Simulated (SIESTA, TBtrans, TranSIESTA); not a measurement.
# Transport through two Al(111) faces with their outer planes 2.6 Å apart, first of a series, part 2 of 3

Aim: the trend of the conductance over a series that starts from two Al(111) faces with their outer planes 2.6 Å apart. The current runs along the third cell vector; the first and last atoms are layers of the leads.

SIESTA 5.4.2, TranSIESTA 5.4.2 and TBtrans 5.4.2; PBE, numerical atomic orbitals (DZP), PseudoDojo norm-conserving files converted to PSML; Green functions with half-infinite leads (the session's first sound run).

So far. Step 2 (The electrode): SIESTA lists orbital radii in bohr. The longest on the lead's atoms, 7.97 bohr, is 4.22 Å, so two such orbitals overlap up to 8.43 Å; the nearest atoms of layers two apart are 9.47 Å apart. The projectors of the pseudopotentials let the Hamiltonian reach a little farther than the overlap. Step 3 (Self-consistent junction, 0 V, case gap 2.6 Å): The open region is not held to a fixed charge; it ends 7.0e-4 electron over neutrality, which is small.

## 4. T(E) at 0 V, case gap 2.6 Å

This step: PBE, numerical atomic orbitals (DZP), PseudoDojo norm-conserving files converted to PSML; open system by non-equilibrium Green functions (TBtrans 5.4.2).

T(E) comes from the Green function of the saved Hamiltonian with both leads attached, energy by energy.

Input file TBT.fdf:

```
TS.Voltage 0 eV
%block TBT.k
  18 0 0 0.0
  0 18 0 0.0
  0 0 1 0.0
%endblock TBT.k
%block TBT.Contour.line
  from -1.02 eV to 1.02 eV
  delta 0.04 eV
  method mid-rule
%endblock TBT.Contour.line
TBT.T.Bulk true
TBT.DOS.Gf true
TBT.T.Eig 0
TBT.Elecs.Eta 0.0001 eV
%include DEV.fdf
```

Command:

```sh
$ OMP_NUM_THREADS=1 mpirun -n 4 tbtrans TBT.fdf > s0.tbt0.out
```

Log:

```text
[set-up: chosen lines alone; mixer, timer, moment and ruler lines and repeats of a warning are left out throughout]
                           *  WELCOME TO TBtrans  *
reinit: Reading from file TBT.fdf
reinit: System Label: DEV
tbt: Number of transport k-points = 164
tbt: Electronic temperature (reference)             =  300.0000 K
tbt: No applied bias
tbt:           >> Electrodes <<
tbt: >> Left
tbt:   Chemical shift                               =    0.000000 eV
tbt:   Electronic temperature                       =  300.000000 K
tbt:   Electrode self-energy imaginary Eta          =  0.1000E-03 eV
tbt: >> Right
tbt:   Chemical shift                               =    0.000000 eV
tbt:   Electronic temperature                       =  300.000000 K
tbt:   Electrode self-energy imaginary Eta          =  0.1000E-03 eV
ts:              >> TBtrans contour <<
 Left principal cell is extending out with 384 elements:
    Atom 3 connects with atom 1
    Orbital 37 connects with orbital 11
    Hamiltonian value: |H(37,6368)|@R=2 =  0.108E-06 eV
    Overlap          :  S(37,6368)|@R=2 =   0.00
 Right principal cell is extending out with 384 elements:
    Atom 1 connects with atom 3
    Orbital 11 connects with orbital 37
    Hamiltonian value: |H(11,9826)|@R=-2 =  0.108E-06 eV
    Overlap          :  S(11,9826)|@R=-2 =   0.00
Region (6): [A]-device
  [ 4 -- 9 ]
  [ 1 -- 3 ]
  [ 4 -- 6 ]
  [ 10 -- 12 ]
  [ 7 -- 9 ]
Region (3): [TRI] device region
tbt: [memory] sum of electrode and sparse: 8.876 MB
tbt: Estimated file size of DEV.TBT.nc: 5.083 MB
[...]
Currents (ensure entire Fermi function window):
Left -> Right, V [V] / I [A]:  0.00000     V /  0.00000     A
Left -> Right, V [V] / P [W]:  0.00000     V /  0.00000     W
```

Run time: 23 s. Hardware: 4 MPI ranks of Arm Neoverse V2, shared host; peak memory 0.2 GiB.

This step gave:

* transmission at the Fermi level: 1.234
* open channels of the lead: 1.299
* conductance: 1.251 G₀
* conductance per area: 1.37e15 S/m²

One spin. Transmission against energy, zero at the Fermi level:

```tsv
energy (eV)	transmission
-1.000	1.18
-0.920	1.16
-0.800	1.19
-0.720	1.21
-0.680	1.22
-0.600	1.18
-0.520	1.18
-0.440	1.17
-0.320	1.19
-0.240	1.18
-0.160	1.21
-0.040	1.28
0.000	1.23
0.040	1.23
0.160	1.30
0.240	1.33
0.320	1.35
0.440	1.39
0.520	1.40
0.600	1.42
0.640	1.42
0.720	1.37
0.800	1.42
0.920	1.47
1.000	1.44
```

At the mean Fermi level; k in fractions of b1, b2. Transmission by k, the first 40 of 164 rows:

```tsv
k1	k2	weight	t
-0.4444	9.53e-19	0.006173	0.9467
-0.3889	2.51e-17	0.006173	1.852
-0.3333	1.99e-17	0.006173	0.9981
-0.2778	8.68e-18	0.006173	0.9891
-0.2222	4.76e-19	0.006173	0.988
-0.1667	9.94e-18	0.006173	0.9886
-0.1111	2.38e-19	0.006173	0.9892
-0.05556	1.19e-19	0.006173	0.9894
0	0	0.003086	0.9894
0.5	-6.18e-18	0.003086	1.936
-0.4444	0.05556	0.006173	1.935
-0.3889	0.05556	0.006173	1.843
-0.3333	0.05556	0.006173	1.762
-0.2778	0.05556	0.006173	0.9994
-0.2222	0.05556	0.006173	0.9879
-0.1667	0.05556	0.006173	0.9883
-0.1111	0.05556	0.006173	0.9889
-0.05556	0.05556	0.006173	0.9893
0	0.05556	0.006173	0.9894
0.05556	0.05556	0.006173	0.9894
0.1111	0.05556	0.006173	0.9893
0.1667	0.05556	0.006173	0.9889
0.2222	0.05556	0.006173	0.9883
0.2778	0.05556	0.006173	0.9879
0.3333	0.05556	0.006173	0.9992
0.3889	0.05556	0.006173	1.762
0.4444	0.05556	0.006173	1.843
0.5	0.05556	0.006173	1.935
-0.4444	0.1111	0.006173	1.931
-0.3889	0.1111	0.006173	0.9428
-0.3333	0.1111	0.006173	1.831
-0.2778	0.1111	0.006173	0.9965
-0.2222	0.1111	0.006173	0.988
-0.1667	0.1111	0.006173	0.9877
-0.1111	0.1111	0.006173	0.9884
-0.05556	0.1111	0.006173	0.9889
0	0.1111	0.006173	0.9892
0.05556	0.1111	0.006173	0.9893
0.1111	0.1111	0.006173	0.9892
0.1667	0.1111	0.006173	0.9889
```

Mulliken DOS an atom, one spin over height of the atomic layer and energy from the Fermi level.

Values in states/eV, 22 rows by 6 columns, each cell a mean:
```
0.242 0.245 0.226 0.226 0.245 0.242
0.234 0.231 0.213 0.213 0.231 0.234
0.184 0.191 0.191 0.191 0.191 0.184
0.174 0.184 0.187 0.187 0.184 0.174
0.177 0.188 0.194 0.194 0.188 0.177
0.199 0.214 0.230 0.230 0.214 0.199
0.182 0.200 0.210 0.210 0.200 0.182
0.176 0.195 0.202 0.202 0.195 0.176
0.178 0.194 0.207 0.207 0.194 0.178
0.182 0.202 0.220 0.220 0.202 0.182
0.180 0.204 0.226 0.226 0.204 0.180
0.183 0.215 0.214 0.214 0.215 0.183
0.185 0.215 0.215 0.215 0.215 0.185
0.167 0.205 0.206 0.206 0.205 0.167
0.191 0.226 0.208 0.208 0.226 0.191
0.196 0.203 0.174 0.174 0.203 0.196
0.171 0.194 0.191 0.191 0.194 0.171
0.167 0.185 0.182 0.182 0.185 0.167
0.184 0.198 0.196 0.196 0.198 0.184
0.160 0.177 0.186 0.186 0.177 0.160
0.143 0.162 0.176 0.176 0.162 0.143
0.156 0.179 0.210 0.210 0.179 0.156
```
Columns: height of the atomic layer (Å) from 8.16 to 20.1 (not evenly spaced); rows upwards: energy from the Fermi level (eV) from -1 to 1.

One spin. Table of open channels of the lead by energy, zero at the Fermi level:

```tsv
energy (eV)	open channels of the lead
-1.000	1.24
-0.960	1.21
-0.880	1.21
-0.840	1.24
-0.800	1.24
-0.720	1.28
-0.680	1.28
-0.640	1.24
-0.560	1.24
-0.520	1.24
-0.440	1.28
-0.400	1.28
-0.360	1.24
-0.280	1.32
-0.240	1.28
-0.200	1.26
-0.120	1.37
-0.080	1.37
-0.040	1.37
0.000	1.30
0.040	1.30
0.080	1.37
0.120	1.37
0.200	1.43
0.240	1.43
0.280	1.43
0.360	1.45
0.400	1.45
0.440	1.48
0.520	1.48
0.560	1.48
0.640	1.48
0.680	1.48
0.720	1.45
0.800	1.48
0.840	1.52
0.880	1.60
0.960	1.54
1.000	1.54
```

One spin; device region. Density of states, device against energy, zero at the Fermi level; read off at these points:

```tsv
energy (eV)	density of states, device (states/eV)
-1.000	1.00
-0.920	0.967
-0.800	0.996
-0.720	1.16
-0.600	1.06
-0.520	1.21
-0.440	1.13
-0.320	1.26
-0.280	1.32
-0.240	1.15
-0.160	1.17
-0.120	1.31
-0.040	1.25
0.000	1.10
0.040	1.10
0.080	1.44
0.160	1.21
0.240	1.15
0.320	1.12
0.440	1.18
0.480	1.33
0.520	1.30
0.600	1.11
0.720	1.08
0.800	1.12
0.920	1.43
0.960	1.47
1.000	1.39
```

The conductance is 1.25 G0. By hand: With G0 = 2e²/h = 77.48 µS, G = 1.25 × 77.48 µS = 96.9 µS, a resistance of 10.3 kΩ a cell. Per area that is a resistance of 7.3e-4 Ω µm², or 0.0433 fΩ m² once the contact resistance of the lead's 1.330 channels (thermal mean) is taken off.

## 5. The junction at zero bias, case gap 3.1 Å

This step: PBE, numerical atomic orbitals (DZP), PseudoDojo norm-conserving files converted to PSML; open system by non-equilibrium Green functions (TranSIESTA 5.4.2).

Changed here: gap 3.1 Å.

Input file DEV.fdf:

```
SystemLabel DEV
NumberOfAtoms 12
NumberOfSpecies 1
%block ChemicalSpeciesLabel
  1 13 Al
%endblock ChemicalSpeciesLabel
LatticeConstant 1.0 Ang
%block LatticeVectors
  2.856711 0.000000 0.000000
  1.428356 2.473985 0.000000
  0.000000 0.000000 28.757446
%endblock LatticeVectors
AtomicCoordinatesFormat Ang
%block AtomicCoordinatesAndAtomicSpecies
  0.000000 0.000000 1.166248 1
  1.428356 0.824662 3.498743 1
  2.856711 1.649323 5.831238 1
  0.000000 0.000000 8.163733 1
  1.428356 0.824662 10.496228 1
  2.856711 1.649323 12.828723 1
  0.000000 0.000000 15.928723 1
  1.428356 0.824662 18.261218 1
  2.856711 1.649323 20.593713 1
  0.000000 0.000000 22.926208 1
  1.428356 0.824662 25.258703 1
  2.856711 1.649323 27.591198 1
%endblock AtomicCoordinatesAndAtomicSpecies
XC.Functional GGA
XC.Authors PBE
PAO.BasisSize DZP
PAO.EnergyShift 0.01 Ry
PAO.SplitNorm 0.15
Mesh.Cutoff 250 Ry
ElectronicTemperature 300 K
Spin non-polarized
MaxSCFIterations 200
SCF.MustConverge true
SCF.DM.Tolerance 0.002
SCF.H.Tolerance 0.03 eV
TS.SCF.DM.Tolerance 0.0001
TS.SCF.H.Tolerance 2.205e-04 Ry
SCF.Mixer.Method Pulay
SCF.Mixer.Weight 0.05
SCF.Mixer.History 10
WriteMullikenPop 1
%block kgrid.MonkhorstPack
  10 0 0 0.0
  0 10 0 0.0
  0 0 2 0.0
%endblock kgrid.MonkhorstPack
%block TS.Elecs
  Left
  Right
%endblock TS.Elecs
%block TS.Elec.Left
  HS ELEC.TSHS
  DM-init bulk
  chemical-potential Left
  semi-inf-direction -A3
  electrode-position 1
  bulk true
  Eta 0.0001 eV
  Out-of-core true
  tbt.Out-of-core false
%endblock TS.Elec.Left
%block TS.Elec.Right
  HS ELEC.TSHS
  DM-init bulk
  chemical-potential Right
  semi-inf-direction +A3
  electrode-position end -1
  bulk true
  Eta 0.0001 eV
  Out-of-core true
  tbt.Out-of-core false
%endblock TS.Elec.Right
%block TS.ChemPots
  Left
  Right
%endblock TS.ChemPots
%block TS.ChemPot.Left
  mu V/2
  contour.eq
    begin
      C-Left
      T-Left
    end
%endblock TS.ChemPot.Left
%block TS.Contour.C-Left
  part circle
  from -30.0 eV + V/2 to -10 kT + V/2
  points 25
  method g-legendre
%endblock TS.Contour.C-Left
%block TS.Contour.T-Left
  part tail
  from prev to inf
  points 10
  method g-fermi
%endblock TS.Contour.T-Left
%block TS.ChemPot.Right
  mu -V/2
  contour.eq
    begin
      C-Right
      T-Right
    end
%endblock TS.ChemPot.Right
%block TS.Contour.C-Right
  part circle
  from -30.0 eV - V/2 to -10 kT - V/2
  points 25
  method g-legendre
%endblock TS.Contour.C-Right
%block TS.Contour.T-Right
  part tail
  from prev to inf
  points 10
  method g-fermi
%endblock TS.Contour.T-Right
TS.Elecs.Neglect.Principal true
TS.Contours.Eq.Pole 2.5 eV
%block TS.Contours.nEq
  neq
%endblock TS.Contours.nEq
%block TS.Contour.nEq.neq
  part line
  from -|V|/2 - 5 kT to |V|/2 + 5 kT
  delta 0.02 eV
  method mid-rule
%endblock TS.Contour.nEq.neq
Diag.ParallelOverK true
SaveElectrostaticPotential true
DM.UseSaveDM true
SolutionMethod transiesta
TS.Voltage 0 eV
TS.SCF.dQ.Converge false
TS.Contours.nEq.Eta 0.005 eV
```

Command:

```sh
$ OMP_NUM_THREADS=1 mpirun -n 4 siesta DEV.fdf > s1.scf0.out
```

Log:

```text
[...]
initatomlists: Number of atoms, orbitals, and projectors:     12   156   216
siesta: k-grid: Number of k-points = 116
ts: Voltage                                         =    0.0000 Volts
Attempting to read DM, EDM from TSDE file... Failed...
Attempting to read DM from file... Failed...
InitMesh: MESH = 24 x 24 x 288 = 165888
[...]
iscf     Eharris(eV)        E_KS(eV)     FreeEng(eV)     dDmax    Ef(eV) dHmax(eV)
[...]
ts-scf:   24     -947.845174     -947.843186     -947.843186  0.000234 -4.831714  0.007054
[...]
ts-scf:   26     -947.835815     -947.839602     -947.839602  0.000078 -4.831714  0.006514
ts-q:    17.032     8.033     0.968     8.033     0.968  0.156E-02
ts-scf:   27     -947.843537     -947.841549     -947.841549  0.000098 -4.831714  0.001232
[...]
SCF Convergence by DM+H criterion
max |DM_out - DM_in|         :     0.0000978642
max |H_out - H_in|      (eV) :     0.0012323221
     Q(TS) - Q(dev)          :     0.0015586627
SCF cycle converged after 27 iterations
Total charge                  [Q]  :     36.00156
Excess charge                [dQ]  :  1.55866E-03
siesta:         Total =    -755.424824
siesta:         Fermi =      -4.831714
Job completed
```

The job ended after 99 s (4 MPI ranks; peak memory 0.95 GiB).

The open region is not held to a fixed charge; it ends 0.0016 electron over neutrality, which is small.

## 6. Transmission at zero bias, case gap 3.1 Å

This step: PBE, numerical atomic orbitals (DZP), PseudoDojo norm-conserving files converted to PSML; open system by non-equilibrium Green functions (TBtrans 5.4.2).

TBT.fdf is that of step 4.

Command:

```sh
$ OMP_NUM_THREADS=1 mpirun -n 4 tbtrans TBT.fdf > s1.tbt0.out
```

Log:

```text
[set-up: chosen lines alone; mixer, timer, moment and ruler lines and repeats of a warning are left out throughout]
                           *  WELCOME TO TBtrans  *
reinit: Reading from file TBT.fdf
reinit: System Label: DEV
tbt: Number of transport k-points = 164
tbt: Electronic temperature (reference)             =  300.0000 K
tbt: No applied bias
tbt:           >> Electrodes <<
tbt: >> Left
tbt:   Chemical shift                               =    0.000000 eV
tbt:   Electronic temperature                       =  300.000000 K
[...]
Overlap          :  S(37,6368)|@R=2 =   0.00
 Right principal cell is extending out with 384 elements:
    Atom 1 connects with atom 3
    Orbital 11 connects with orbital 37
    Hamiltonian value: |H(11,9826)|@R=-2 =  0.108E-06 eV
    Overlap          :  S(11,9826)|@R=-2 =   0.00
Region (6): [A]-device
  [ 4 -- 9 ]
  [ 1 -- 3 ]
  [ 4 -- 6 ]
  [ 10 -- 12 ]
  [ 7 -- 9 ]
Region (3): [TRI] device region
tbt: [memory] sum of electrode and sparse: 8.679 MB
tbt: Estimated file size of DEV.TBT.nc: 5.083 MB
[...]
Currents (ensure entire Fermi function window):
Left -> Right, V [V] / I [A]:  0.00000     V /  0.00000     A
Left -> Right, V [V] / P [W]:  0.00000     V /  0.00000     W
```

Wall time 23 s (4 MPI ranks); peak memory 0.2 GiB.

One spin. The transmission by energy, zero at the Fermi level:

energy (eV), transmission and a bar from the least value:
```
   -1.000       0.87 ####
   -0.920       0.89 #####
   -0.800       0.91 #########
   -0.720       0.90 #######
   -0.600       0.89 ######
   -0.520       0.88 #####
   -0.440       0.89 #####
   -0.320       0.86 ###
   -0.240       0.84 
   -0.160       0.86 ##
   -0.040       0.90 #######
    0.000       0.89 #####
    0.040       0.89 ######
    0.160       0.92 ##########
    0.240       0.95 #############
    0.320       0.96 ##############
    0.440       0.97 ################
    0.520       0.99 ##################
    0.600       1.01 ####################
    0.720       1.02 #####################
    0.800       1.06 ##########################
    0.920       1.09 ##############################
    1.000       1.09 #############################
```

The conductance is 0.893 G0, 29 % under that of the case gap 2.6 Å. Per area that is a resistance of 0.00102 Ω µm², or 0.335 fΩ m² once the contact resistance of the lead's 1.330 channels (thermal mean) is taken off.

## 7. Self-consistent junction, 0 V, case gap 3.6 Å

This step: PBE, numerical atomic orbitals (DZP), PseudoDojo norm-conserving files converted to PSML; open system by non-equilibrium Green functions (TranSIESTA 5.4.2).

Changed here: gap 3.6 Å.

DEV.fdf, as its differences from that of step 5:

```diff
@@ -10,3 +10,3 @@
   1.428356 2.473985 0.000000
-  0.000000 0.000000 28.757446
+  0.000000 0.000000 29.257446
 %endblock LatticeVectors
@@ -20,8 +20,8 @@
   2.856711 1.649323 12.828723 1
-  0.000000 0.000000 15.928723 1
-  1.428356 0.824662 18.261218 1
-  2.856711 1.649323 20.593713 1
-  0.000000 0.000000 22.926208 1
-  1.428356 0.824662 25.258703 1
-  2.856711 1.649323 27.591198 1
+  0.000000 0.000000 16.428723 1
+  1.428356 0.824662 18.761218 1
+  2.856711 1.649323 21.093713 1
+  0.000000 0.000000 23.426208 1
+  1.428356 0.824662 25.758703 1
+  2.856711 1.649323 28.091198 1
 %endblock AtomicCoordinatesAndAtomicSpecies
```

Command:

```sh
$ OMP_NUM_THREADS=1 mpirun -n 4 siesta DEV.fdf > s2.scf0.out
```

Log:

```text
[...]
initatomlists: Number of atoms, orbitals, and projectors:     12   156   216
siesta: k-grid: Number of k-points = 116
ts: Voltage                                         =    0.0000 Volts
Attempting to read DM, EDM from TSDE file... Failed...
Attempting to read DM from file... Failed...
InitMesh: MESH = 24 x 24 x 288 = 165888
[...]
iscf     Eharris(eV)        E_KS(eV)     FreeEng(eV)     dDmax    Ef(eV) dHmax(eV)
[...]
ts-scf:   12     -947.574300     -947.613961     -947.613961  0.000541 -4.851424  0.011936
[...]
ts-scf:   14     -947.607655     -947.605946     -947.605946  0.000064 -4.851424  0.003258
ts-q:    17.029     8.033     0.969     8.033     0.969 -0.457E-03
ts-scf:   15     -947.607183     -947.606557     -947.606557  0.000011 -4.851424  0.001546
[...]
SCF Convergence by DM+H criterion
max |DM_out - DM_in|         :     0.0000108240
max |H_out - H_in|      (eV) :     0.0015462760
     Q(TS) - Q(dev)          :    -0.0004570359
SCF cycle converged after 15 iterations
Total charge                  [Q]  :     35.99954
Excess charge                [dQ]  : -4.57036E-04
siesta:         Total =    -755.189833
siesta:         Fermi =      -4.851424
Job completed
```

Wall time 75 s (4 MPI ranks); peak memory 0.94 GiB.

The open region is not held to a fixed charge; it ends 4.6e-4 electron under neutrality, which is small.

## 8. T(E) at 0 V, case gap 3.6 Å

This step: PBE, numerical atomic orbitals (DZP), PseudoDojo norm-conserving files converted to PSML; open system by non-equilibrium Green functions (TBtrans 5.4.2).

TBT.fdf is that of step 6.

Command:

```sh
$ OMP_NUM_THREADS=1 mpirun -n 4 tbtrans TBT.fdf > s2.tbt0.out
```

Log:

```text
[set-up: chosen lines alone; mixer, timer, moment and ruler lines and repeats of a warning are left out throughout]
                           *  WELCOME TO TBtrans  *
reinit: Reading from file TBT.fdf
reinit: System Label: DEV
tbt: Number of transport k-points = 164
tbt: Electronic temperature (reference)             =  300.0000 K
tbt: No applied bias
tbt:           >> Electrodes <<
tbt: >> Left
tbt:   Chemical shift                               =    0.000000 eV
tbt:   Electronic temperature                       =  300.000000 K
[...]
Overlap          :  S(37,6368)|@R=2 =   0.00
 Right principal cell is extending out with 384 elements:
    Atom 1 connects with atom 3
    Orbital 11 connects with orbital 37
    Hamiltonian value: |H(11,9826)|@R=-2 =  0.108E-06 eV
    Overlap          :  S(11,9826)|@R=-2 =   0.00
Region (6): [A]-device
  [ 4 -- 9 ]
  [ 1 -- 3 ]
  [ 4 -- 6 ]
  [ 10 -- 12 ]
  [ 7 -- 9 ]
Region (3): [TRI] device region
tbt: [memory] sum of electrode and sparse: 8.663 MB
tbt: Estimated file size of DEV.TBT.nc: 5.083 MB
[...]
Currents (ensure entire Fermi function window):
Left -> Right, V [V] / I [A]:  0.00000     V /  0.00000     A
Left -> Right, V [V] / P [W]:  0.00000     V /  0.00000     W
```

It took 22 s on 4 MPI ranks; peak memory 0.2 GiB.

One spin. Transmission against energy, zero at the Fermi level:

energy (eV), transmission and a bar from the least value:
```
   -1.000      0.509 
   -0.920      0.519 ##
   -0.800      0.538 ####
   -0.720      0.546 ######
   -0.600      0.562 ########
   -0.520      0.571 #########
   -0.440      0.556 #######
   -0.320      0.514 #
   -0.240      0.514 #
   -0.160      0.524 ##
   -0.040      0.548 ######
    0.000      0.548 ######
    0.040      0.559 #######
    0.160      0.563 ########
    0.240      0.582 ###########
    0.320      0.596 #############
    0.440      0.617 ################
    0.520      0.625 #################
    0.600      0.632 ##################
    0.720      0.627 ##################
    0.800      0.665 #######################
    0.920      0.688 ###########################
    1.000      0.709 ##############################
```

The conductance is 0.550 G0, 0.44 times that of the case gap 2.6 Å. Per area that is a resistance of 0.00166 Ω µm², or 0.973 fΩ m² once the contact resistance of the lead's 1.330 channels (thermal mean) is taken off.

## 9. Self-consistent junction, 0 V, case gap 4.1 Å

This step: PBE, numerical atomic orbitals (DZP), PseudoDojo norm-conserving files converted to PSML; open system by non-equilibrium Green functions (TranSIESTA 5.4.2).

Changed here: gap 4.1 Å.

DEV.fdf, as its differences from that of step 7:

```diff
@@ -10,3 +10,3 @@
   1.428356 2.473985 0.000000
-  0.000000 0.000000 29.257446
+  0.000000 0.000000 29.757446
 %endblock LatticeVectors
@@ -20,8 +20,8 @@
   2.856711 1.649323 12.828723 1
-  0.000000 0.000000 16.428723 1
-  1.428356 0.824662 18.761218 1
-  2.856711 1.649323 21.093713 1
-  0.000000 0.000000 23.426208 1
-  1.428356 0.824662 25.758703 1
-  2.856711 1.649323 28.091198 1
+  0.000000 0.000000 16.928723 1
+  1.428356 0.824662 19.261218 1
+  2.856711 1.649323 21.593713 1
+  0.000000 0.000000 23.926208 1
+  1.428356 0.824662 26.258703 1
+  2.856711 1.649323 28.591198 1
 %endblock AtomicCoordinatesAndAtomicSpecies
```

Command:

```sh
$ OMP_NUM_THREADS=1 mpirun -n 4 siesta DEV.fdf > s3.scf0.out
```

Log:

```text
[...]
initatomlists: Number of atoms, orbitals, and projectors:     12   156   216
siesta: k-grid: Number of k-points = 116
ts: Voltage                                         =    0.0000 Volts
Attempting to read DM, EDM from TSDE file... Failed...
Attempting to read DM from file... Failed...
InitMesh: MESH = 24 x 24 x 288 = 165888
[...]
iscf     Eharris(eV)        E_KS(eV)     FreeEng(eV)     dDmax    Ef(eV) dHmax(eV)
[...]
ts-scf:   15     -947.303487     -947.468359     -947.468359  0.002437 -4.848541  0.121332
[...]
ts-scf:   17     -947.535232     -947.481893     -947.481893  0.000844 -4.848541  0.007532
ts-q:    17.032     8.033     0.967     8.033     0.967 -0.942E-04
ts-scf:   18     -947.474805     -947.478400     -947.478400  0.000043 -4.848541  0.002174
[...]
SCF Convergence by DM+H criterion
max |DM_out - DM_in|         :     0.0000425853
max |H_out - H_in|      (eV) :     0.0021737288
     Q(TS) - Q(dev)          :    -0.0000942184
SCF cycle converged after 18 iterations
Total charge                  [Q]  :     35.99991
Excess charge                [dQ]  : -9.42184E-05
siesta:         Total =    -755.061675
siesta:         Fermi =      -4.848541
Job completed
```

The job ended after 76 s (4 MPI ranks; peak memory 0.93 GiB).

The open region is not held to a fixed charge; it ends 9.4e-5 electron under neutrality, which is small.

(Continued in part 3 of 3.)

[Logs are printed without paths, hosts, clocks, repeated set-up lines and the standing remarks that a program may print on its own settings, such as how far it seeks lower states.]

[Hosts, paths, dates, database ids (printed as entryN), source tags and the programs' standing remarks are cut or masked in the printed files.]

[The hand estimate by Mott's formula is printed only where it lies within 25 % of the full integral.]
